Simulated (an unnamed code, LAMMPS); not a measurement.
## How settings change the result for liquid Cu47Zr53 (at. %) at 1980 K (62 atoms)

One fixed geometry of liquid Cu47Zr53 (at. %) at 1980 K (62 atoms) is solved on a ladder of settings. A setting counts as converged where the r.m.s. difference of forces stays under 1 % of the r.m.s. force.

Program: the unnamed code. Level of theory: Kohn-Sham DFT, PBE, PAW (set soft_2), plane waves. Results are calculated unless marked as measured.

### Step 1. The starting structure

The cell holds 62 atoms: 29 Cu and 33 Zr. Its edges and angles: a = 10.767 Å, b = 10.767 Å, c = 10.767 Å, α = 90.0°, β = 90.0°, γ = 90.0°. 62 atoms (29 Cu, 33 Zr) placed at random at 6.55 g/cm³, melted at 2200 K for 10 ps at fixed volume with the Finnis-Sinclair Cu-Zr potential (Mendelev, file CuZr_mm.eam.fs of the LAMMPS distribution). Snapshot at the end of a hold of 10 ps at 1980 K and zero pressure.

Limits known from the start: The starting topology of bonds comes from the classical model, and needn't be the one that DFT or experiment would give. The electron count is odd and the run has no spin polarisation.

### Step 2. The classical run that made the cell

A classical potential supplies the starting structure, since it reaches far longer times than DFT.

This step: classical MD, Finnis-Sinclair Cu-Zr potential (Mendelev, file CuZr_mm.eam.fs of the LAMMPS distribution) (LAMMPS 22 Jul 2025 - Update 4).

The input, in.lmp:

```
# melt-quench of Cu29Zr33
units metal
atom_style atomic
boundary p p p
region box block 0 10.7139 0 10.7139 0 10.7139
create_box 2 box
mass 1 63.5460   # Cu
mass 2 91.2240   # Zr
create_atoms 1 random 29 119241 NULL overlap 1.95 maxtry 2000
create_atoms 2 random 33 119248 NULL overlap 1.95 maxtry 2000
pair_style eam/fs
pair_coeff * * CuZr_mm.eam.fs Cu Zr
neigh_modify delay 0 every 1 check yes
thermo_style custom step time temp pe press density
thermo_modify norm yes
timestep 0.002
thermo 100
min_style cg
minimize 1e-4 1e-4 200 2000
reset_timestep 0
velocity all create 2200 119242 mom yes dist gaussian
fix lim all nve/limit 0.05
fix lan all langevin 2200 2200 0.2 119243 zero yes
thermo 500
run 1000 post no
unfix lim
unfix lan
thermo 833
fix md all nvt temp 2200 2200 0.2
run 5000 post no
unfix md
thermo 833
fix md all npt temp 2200 1980 0.2 iso 0 0 2
run 2500 post no
unfix md
compute msd all msd com yes
thermo 1250
fix md all npt temp 1980 1980 0.2 iso 0 0 2
run 5000 post no
print "== T1980: mean square displacement over the hold $(c_msd[4]:%.2f) A^2"
unfix md
uncompute msd
write_dump all custom T1980.dump id type xs ys zs modify sort id
```

On the command line:

```
$ lmp -in in.lmp -log none -nocite
```

Numbers of over 12 decimals in the logs are rounded to 6 here.

Log:

```text
LAMMPS (22 Jul 2025 - Update 4)
Created orthogonal box = (0 0 0) to (10.7139 10.7139 10.7139)
Created 29 atoms
Created 33 atoms
   Step          Time           Temp          PotEng         Press         Density
         0   0              0             -2.556609       367525.62      6.5529493
        85   0.17           0             -4.849175      -67830.224      6.5529493
Minimization stats:
  Stopping criterion = energy tolerance
  Energy initial, next-to-last, final =
     -2.55660901749838  -4.84876910425314  -4.84917498597027
  Force two-norm initial, final = 100.16142 0.41292498
  Iterations, force evaluations = 85 112
   Step          Time           Temp          PotEng         Press         Density
         0   0              2200          -4.849175      -52764.38       6.5529493
       500   1              1908.4387     -4.5668939     -5285.982       6.5529493
      1000   2              2206.4956     -4.5180667      3863.449       6.5529493
   Step          Time           Temp          PotEng         Press         Density
      1000   2              2206.4956     -4.5180667      3863.449       6.5529493
      1666   3.332          2491.9247     -4.5874838     -6070.5079      6.5529493
      2499   4.998          2192.0322     -4.487674       9082.0786      6.5529493
      3332   6.664          2158.4359     -4.4703777      21005.929      6.5529493
      4165   8.33           2131.693      -4.5290876      6607.3147      6.5529493
      4998   9.996          2211.5392     -4.4996235     -10820.309      6.5529493
      5831   11.662         2116.1349     -4.5246448     -918.62899      6.5529493
[... 1 line left out ...]
   Step          Time           Temp          PotEng         Press         Density
[... 5 lines left out ...]
   Step          Time           Temp          PotEng         Press         Density
[... 2 lines left out ...]
     10000   20             1859.0592     -4.5923965      33513.16       6.954545
     11250   22.5           2108.992      -4.6109454      6363.3628      6.7427246
     12500   25             2000.2373     -4.5879731      15838.349      6.72234
     13500   27             2212.7245     -4.5611146     -16150.17       6.4559036
== T1980: mean square displacement over the hold 24.02 A^2
```

### Step 3. Plane-wave single point

The first run fixes the reference, at a cutoff of 420 eV.

The input, input.yaml:

```yaml
crystal:
  lattice:
    - [10.76732, 0.0, 0.0]
    - [0.0, 10.76732, 0.0]
    - [0.0, 0.0, 10.76732]
  atoms:
    - { symbol: Cu, position: [0.72864, 0.22564, 0.71549] }
    - { symbol: Cu, position: [0.55322, 0.15157, 0.51508] }
    - { symbol: Cu, position: [0.76601, 0.391, 0.22673] }
    - { symbol: Cu, position: [0.95436, 0.68602, 0.01243] }
    - { symbol: Cu, position: [0.87645, 0.46324, 0.38929] }
    - { symbol: Cu, position: [0.45063, 0.36674, 0.39154] }
    - { symbol: Cu, position: [0.39213, 0.17539, 0.03952] }
    - { symbol: Cu, position: [0.1513, 0.81761, 0.57544] }
    - { symbol: Cu, position: [0.6814, 0.0066, 0.6602] }
    - { symbol: Cu, position: [0.92246, 0.17661, 0.70239] }
    - { symbol: Cu, position: [0.32807, 0.22427, 0.54187] }
    - { symbol: Cu, position: [0.14371, 0.19491, 0.4] }
    - { symbol: Cu, position: [0.52478, 0.72152, 0.09478] }
    - { symbol: Cu, position: [0.54916, 0.80036, 0.89593] }
    - { symbol: Cu, position: [0.36447, 0.2542, 0.26775] }
    - { symbol: Cu, position: [0.81524, 0.63941, 0.21247] }
    - { symbol: Cu, position: [0.68469, 0.47738, 0.42087] }
    - { symbol: Cu, position: [0.02606, 0.1158, 0.95181] }
    - { symbol: Cu, position: [0.26459, 0.6007, 0.593] }
    - { symbol: Cu, position: [0.10082, 0.95778, 0.36452] }
    - { symbol: Cu, position: [0.52954, 0.89334, 0.47402] }
    - { symbol: Cu, position: [0.17412, 0.63436, 0.14901] }
    - { symbol: Cu, position: [0.63124, 0.63152, 0.74917] }
    - { symbol: Cu, position: [0.46022, 0.5681, 0.42648] }
    - { symbol: Cu, position: [0.30573, 0.95804, 0.7202] }
    - { symbol: Cu, position: [0.59839, 0.74939, 0.3174] }
    - { symbol: Cu, position: [0.38111, 0.29738, 0.81443] }
    - { symbol: Cu, position: [0.26262, 0.99553, 0.15303] }
    - { symbol: Cu, position: [0.83867, 0.72029, 0.78206] }
    - { symbol: Zr, position: [0.8769, 0.90558, 0.52796] }
    - { symbol: Zr, position: [0.09781, 0.60629, 0.83325] }
    - { symbol: Zr, position: [0.37742, 0.504, 0.16121] }
    - { symbol: Zr, position: [0.22757, 0.10034, 0.9009] }
    - { symbol: Zr, position: [0.13171, 0.20467, 0.18996] }
    - { symbol: Zr, position: [0.03558, 0.86964, 0.82724] }
    - { symbol: Zr, position: [0.50043, 0.96466, 0.1082] }
    - { symbol: Zr, position: [0.62894, 0.28954, 0.99545] }
    - { symbol: Zr, position: [0.29414, 0.81159, 0.99345] }
    - { symbol: Zr, position: [0.77587, 0.05922, 0.89858] }
    - { symbol: Zr, position: [0.50843, 0.43814, 0.63698] }
    - { symbol: Zr, position: [0.118, 0.36639, 0.64647] }
    - { symbol: Zr, position: [0.34745, 0.01807, 0.43752] }
    - { symbol: Zr, position: [0.97673, 0.47444, 0.1246] }
    - { symbol: Zr, position: [0.94157, 0.35231, 0.86706] }
    - { symbol: Zr, position: [0.41858, 0.56351, 0.89732] }
    - { symbol: Zr, position: [0.19461, 0.45019, 0.34989] }
    - { symbol: Zr, position: [0.84854, 0.25019, 0.47173] }
    - { symbol: Zr, position: [0.99601, 0.59507, 0.55797] }
    - { symbol: Zr, position: [0.00286, 0.71163, 0.32173] }
    - { symbol: Zr, position: [0.51246, 0.07052, 0.81575] }
    - { symbol: Zr, position: [0.1992, 0.37507, 0.96418] }
    - { symbol: Zr, position: [0.10337, 0.07147, 0.62263] }
    - { symbol: Zr, position: [0.39764, 0.75848, 0.64083] }
    - { symbol: Zr, position: [0.62527, 0.18359, 0.26472] }
    - { symbol: Zr, position: [0.29061, 0.78768, 0.34298] }
    - { symbol: Zr, position: [0.86788, 0.20141, 0.11569] }
    - { symbol: Zr, position: [0.65467, 0.6481, 0.55028] }
    - { symbol: Zr, position: [0.73525, 0.9499, 0.25105] }
    - { symbol: Zr, position: [0.00653, 0.89681, 0.10875] }
    - { symbol: Zr, position: [0.78806, 0.4455, 0.66357] }
    - { symbol: Zr, position: [0.70363, 0.55081, 0.98713] }
    - { symbol: Zr, position: [0.75658, 0.84482, 0.98453] }
kpoints:
  mp_grid: { grid: [2, 2, 2] }
hamiltonian:
  xc: pbe
scf:
  occupations: { method: fermi_dirac, width: 0.1 }
output:
  forces: true
  stress: true
  populations: true
  dos:
    method: { smearing: { sigma: 0.1 } }
    de: 0.1
    projected: { site_lists: { Cu: [Cu], Zr: [Zr] } }
  eigenvalues: true
  write_density: true
  write_potential: true
  volumetric_format: npy
```

On the command line:

```
$ dft run input.yaml --threads 4 --pin off --max-ram 8192MiB --backend cpu --events-out ev --progress --plain --runs-dir out
```

Log:

```text
Engine: dft, x86_64-unknown-linux-gnu
Pseudopotentials: kind: paw
Pseudopotential: Cu, paw, valence charge 19, recommended cutoff 420 eV (normal), Cu.paw
Pseudopotential: Zr, paw, valence charge 12, recommended cutoff 420 eV (normal), Zr.paw
[... 5 lines on functional and potentials left out ...]
Crystal: 62 atoms, lattice volume = 1248.311 Å³
Basis set: ecut = 420 eV, 24303 PW (Γ), exchange–correlation on 144×144×144 points (8 copies of the dense FFT grid, shifted against one another)
Bands: 569, of which v1, the nominal top of the filled ones, is band 474 counted from 1 (473 counted from 0)
Symmetry: 1 space group operations
Space group: P1 (ITA 1), of the structure as read, at distance tolerance 1.1e-4 Å
k-points: 8
[... 5 lines on functional and potentials left out ...]
Initial density: superposition of atomic densities (neutral atoms: chi_scale 0, normalization atom), corrected by the library's trained network
Initial wavefunctions: pseudopotential atomic-orbital guess
Functional: x = pbe(κ = 0.804, μ = 0.219515), c = pbe(β = 0.066725)
SCF iter   1: F=—  HF=-330176.294092 eV  |F-HF|=—  |Δ(HF+E_count)|=         —  Δρ=5.97e-3  dr2=1.66e0  ethr=1.77e-3  ⟨swp⟩=5.6  Hψ=14340  notcnv=0
preconditioner: auto → Kerker (q_TF=auto, 2.606 Å⁻¹)  [metal: Δε(μ)=0.001 eV  Ē_g=4.414 eV  σ=0.100 eV  W_gap=0.00  n_scr=364 (ndim 8)  ℏωp=22.3 eV  f_vac=0.000  D(μ)=66.12/eV (n_scr^D=618)]
SCF iter   2: F=—  HF=-330176.221661 eV  |F-HF|=—  |Δ(HF+E_count)|=   7.24e-2  Δρ=2.90e-3  dr2=4.34e-1  ethr=1.76e-4  ⟨swp⟩=1.0  Hψ=5240  notcnv=0
SCF iter   3: F=—  HF=-330176.196632 eV  |F-HF|=—  |Δ(HF+E_count)|=   2.50e-2  Δρ=1.96e-3  dr2=4.55e-2  ethr=4.58e-5  ⟨swp⟩=1.4  Hψ=4532  notcnv=0
SCF iter   4: F=—  HF=-330176.189781 eV  |F-HF|=—  |Δ(HF+E_count)|=   6.85e-3  Δρ=5.11e-4  dr2=5.90e-3  ethr=4.80e-6  ⟨swp⟩=2.0  Hψ=7885  notcnv=0
SCF iter   5: F=—  HF=-330176.189100 eV  |F-HF|=—  |Δ(HF+E_count)|=   6.81e-4  Δρ=1.41e-4  dr2=4.04e-4  ethr=6.23e-7  ⟨swp⟩=2.0  Hψ=6273  notcnv=0
SCF iter   6: F=—  HF=-330176.189038 eV  |F-HF|=—  |Δ(HF+E_count)|=   6.24e-5  Δρ=1.13e-4  dr2=1.24e-4  ethr=4.27e-8  ⟨swp⟩=2.1  Hψ=8160  notcnv=0
SCF iter   7: F=—  HF=-330176.188988 eV  |F-HF|=—  |Δ(HF+E_count)|=   4.99e-5  Δρ=5.33e-5  dr2=3.53e-5  ethr=1.31e-8  ⟨swp⟩=2.0  Hψ=8219  notcnv=0
SCF iter   8: F=—  HF=-330176.190557 eV  |F-HF|=—  |Δ(HF+E_count)|=   1.57e-3  Δρ=1.53e-5  dr2=5.93e-6  ethr=3.73e-9  ⟨swp⟩=2.6  Hψ=7791  notcnv=0
SCF iter   9: F=—  HF=-330176.190557 eV  |F-HF|=—  |Δ(HF+E_count)|=   2.51e-7  Δρ=1.04e-5  dr2=1.47e-6  ethr=6.26e-10  ⟨swp⟩=2.0  Hψ=8196  notcnv=0
SCF iter  10: F=—  HF=-330176.190557 eV  |F-HF|=—  |Δ(HF+E_count)|=   1.67e-7  Δρ=6.29e-6  dr2=5.70e-7  ethr=1.55e-10  ⟨swp⟩=2.0  Hψ=8282  notcnv=0
SCF iter  11: F=—  HF=-330176.190557 eV  |F-HF|=—  |Δ(HF+E_count)|=   5.03e-8  Δρ=2.34e-6  dr2=1.06e-7  ethr=6.02e-11  ⟨swp⟩=2.0  Hψ=7694  notcnv=0
SCF iter  12: F=-330176.190557 eV  HF=-330176.190557 eV  |F-HF|=7.78e-8  |Δ(HF+E_count)|=   3.90e-9  Δρ=2.72e-6  dr2=7.26e-8  ethr=1.06e-11  ⟨swp⟩=11.5  Hψ=26371  notcnv=0
SCF 1 converged in 12 iterations: F = -330176.190557 eV  dr2 = 7.26e-8
  greatest PAW one-centre occupation: 1.000 electrons in one spin orbital (limit 2), on the Cu atom at site 1 (counted from 0), in its partial waves of l = 0
SCF converged after 12 iterations
Free energy (F): -330176.190557 eV
Harris-Foulkes:  -330176.190557 eV  (|F-HF|=7.78e-8)
Internal energy: -330173.995554 eV  (E = F + TS)
E sigma→0 (E₀):  -330175.093055 eV
Entropy (-TS):   -2.195003 eV (-35.403 meV/atom)
Fermi energy:    12.820163 eV
--- Per-component energies (eV) ---
  E_band       = -16457.414081
  E_kinetic    = 19631.303461
  E_local      = -186793.458088  (includes V_loc(G=0)·N_el)
  E_nonlocal   = 13875.238165
  E_hartree    = 81036.014495
  E_xc         = -7901.543814
  E_vxc        = -9610.775023  (∫ρ·V_xc dr)
  E_paw        = -145638.033624  (= ΣΔE_a)
  E_vpaw       = -15631.701566  (= ΣTr[D̂ρ^β])
  E_aug_tail   = 0.008957  (compensation charges beyond the density's cutoff)
  E_ewald      = -104383.525105
  E_smearing   = -2.195003  (= −TS)
  E_closure    = 0.000000  (closes the sum)
  Σ components = -330176.190557   (vs F -330176.190557, Δ=0.00e0)
--- Forces (eV/Å), atoms counted from 1 ---
  atom   1  Cu    -3.09252699     0.20306018     0.10964608
  atom   2  Cu     0.42156860     0.21392695     0.32516250
  atom   3  Cu    -1.31073417     0.12754157    -1.14692893
  atom   4  Cu    -0.36696948    -0.14284172    -0.16940506
  atom   5  Cu     3.63275127     1.27190519    -0.31430574
  atom   6  Cu     2.09656948     0.66345973     2.22821665
  atom   7  Cu     0.72356986     1.08657357     0.89920242
  atom   8  Cu    -0.16275682     0.09656130    -0.29366365
  atom   9  Cu     0.18682506    -0.44294670    -0.80244889
  atom  10  Cu     0.98598370    -0.52677895     0.05008787
  atom  11  Cu     0.10686341     1.04576780     0.76908926
  atom  12  Cu     0.08678533     0.00962508     3.02098321
  atom  13  Cu    -0.01021044    -0.90493185     0.95794876
  atom  14  Cu    -1.23673900     0.30218545    -1.61305869
[...]
atom  61  Zr     0.69330887     0.59428484    -0.05660497
  atom  62  Zr     0.08166826    -2.43060157     1.20766869
  max |Σ_I F_I| component: 6.83e-5 eV/Å
--- Stress (GPa, compression-positive) ---
       -1.213488       0.107247       0.452686
        0.107248      -0.702740       2.066363
        0.452686       2.066363      -2.800838
  P = ⅓ Tr σ = -1.5724 GPa (-15.724 kbar)
--- Band table (eV; the first three rows and the last of 8) ---
  k-point 0: bands = ["-100.8779", "-100.6795", "-100.4821", "-100.4529", [... 553 levels ...], "15.7945", "15.8096", "15.8460", "15.8949", "15.9583", "15.9907", "16.0138", "16.0415", "16.1090", "16.1397", "16.1721", "16.2023"]
[...]
--- Löwdin populations: 62 sites ---
  site symbol       q [e]
     0     Cu     18.6598
     1     Cu     18.7849
     2     Cu     18.6883
[...]
61     Zr     12.1990
  spilling = 0.007652 (of n_electrons = 947.000000)
```

Wall time 2.8 min (4 threads of Intel Xeon 6975P-C (Granite Rapids), shared host); peak memory 6.2 GiB.

Reading the cycles: dr2 is the Hartree energy of the density residual (eV), the measure of convergence; HF is the Harris–Foulkes estimate of the energy, which meets the free energy F at convergence.

The program notes that it cut back its work space to fit the memory limit.

The run gave:

- free energy: -330176.1906 eV
- free energy per atom: -5325.4224 eV/atom
- SCF cycles: 12
- pressure: -1.572 GPa
- r.m.s. force component: 1.124 eV/Å
- longest force: 5.346 eV/Å
- Fermi energy: 12.82 eV
- levels partly filled by over 2 per cent: 213
- spilling of the projection: 0.007652

The r.m.s. force component of 1.1 eV/Å and the pressure of -1.6 GPa set the scale for the differences below.

### Step 4. Dispersion D3(BJ)+ATM

Semilocal functionals miss long-range dispersion, so a term for it is added. Such a term doesn't depend on the density, so the levels stay.

This step: Kohn-Sham DFT, PBE+D3(BJ) with three-body term, PAW (set soft_2), plane waves (unnamed code).

input.yaml, the sections that differ from step 3:

```yaml
hamiltonian:
  xc: pbe
  dispersion: d3bjatm
output:
  forces: true
  stress: true
  populations: intrinsic
  dos:
    method: { smearing: { sigma: 0.1 } }
    de: 0.1
    projected: { site_lists: { Cu: [Cu], Zr: [Zr] } }
  eigenvalues: true
# crystal, kpoints, scf: as in step 3
```

Log:

```text
[...]
Crystal: 62 atoms, lattice volume = 1248.311 Å³
Basis set: ecut = 420 eV, 24303 PW (Γ), exchange–correlation on 144×144×144 points (8 copies of the dense FFT grid, shifted against one another)
Bands: 569, of which v1, the nominal top of the filled ones, is band 474 counted from 1 (473 counted from 0)
Symmetry: 1 space group operations
[...]
k-points: 8
[...]
SCF iter   1: F=—  HF=-330203.395593 eV  |F-HF|=—  |Δ(HF+E_count)|=         —  Δρ=5.97e-3  dr2=1.66e0  ethr=1.77e-3  ⟨swp⟩=5.6  Hψ=14340  notcnv=0
[...]
SCF iter  12: F=-330203.292057 eV  HF=-330203.292058 eV  |F-HF|=7.79e-8  |Δ(HF+E_count)|=   3.84e-9  Δρ=2.72e-6  dr2=7.26e-8  ethr=1.06e-11  ⟨swp⟩=7.5  Hψ=13262  notcnv=0
SCF 1 converged in 12 iterations: F = -330203.292057 eV  dr2 = 7.26e-8
[...]
SCF converged after 12 iterations
Free energy (F): -330203.292057 eV
[...]
Internal energy: -330201.097054 eV  (E = F + TS)
E sigma→0 (E₀):  -330202.194556 eV
Entropy (-TS):   -2.195003 eV (-35.403 meV/atom)
Fermi energy:    12.820163 eV
[...]
--- Forces (eV/Å), atoms counted from 1 ---
  atom   1  Cu    -3.09823641     0.21596698     0.10506314
  atom   2  Cu     0.40885232     0.22536316     0.32540577
  atom   3  Cu    -1.32013080     0.14426274    -1.13877173
  atom   4  Cu    -0.37403883    -0.14453232    -0.16918106
  atom   5  Cu     3.62752274     1.26931775    -0.31306175
  atom   6  Cu     2.10431979     0.66831673     2.22645844
  atom   7  Cu     0.71954615     1.07680505     0.90690429
  atom   8  Cu    -0.15315037     0.09811838    -0.28936340
  atom   9  Cu     0.17657455    -0.44881806    -0.79110397
  atom  10  Cu     0.99517856    -0.52504954     0.04957346
  atom  11  Cu     0.11326232     1.04162829     0.77258163
  atom  12  Cu     0.08790112     0.01276163     3.01101936
  atom  13  Cu    -0.00515018    -0.90993020     0.97146942
  atom  14  Cu    -1.23518158     0.31128785    -1.61882605
[...]
atom  61  Zr     0.69277538     0.58522547    -0.04175609
  atom  62  Zr     0.08632286    -2.42891608     1.19537227
  max |Σ_I F_I| component: 6.83e-5 eV/Å
--- Stress (GPa, compression-positive) ---
       -4.491430       0.113170       0.445559
        0.113170      -3.985418       2.061513
        0.445559       2.061513      -6.068698
  P = ⅓ Tr σ = -4.8485 GPa (-48.485 kbar)
--- Band table (eV; the first three rows and the last of 8) ---
[...]
--- intrinsic populations: 62 sites ---
  site symbol       q [e]
     0     Cu     18.7194
     1     Cu     18.8586
     2     Cu     18.7466
[...]
61     Zr     12.3648
  spilling = 0.000000 (of n_electrons = 947.000000)
```

Wall time 2.7 min (4 threads); peak memory 6.2 GiB.

Forces differ from the reference by 7.2 meV/Å r.m.s., 0.64 % of their size; the pressure by -3.3 GPa.

[end of part 1 of 2]

[Logs are printed without paths, hosts, clocks, repeated set-up lines and the standing remarks that a program may print on its own settings, such as how far it seeks lower states.]

[Hosts, paths, dates, database ids (printed as entryN), source tags and the programs' standing remarks are cut or masked in the printed files.]
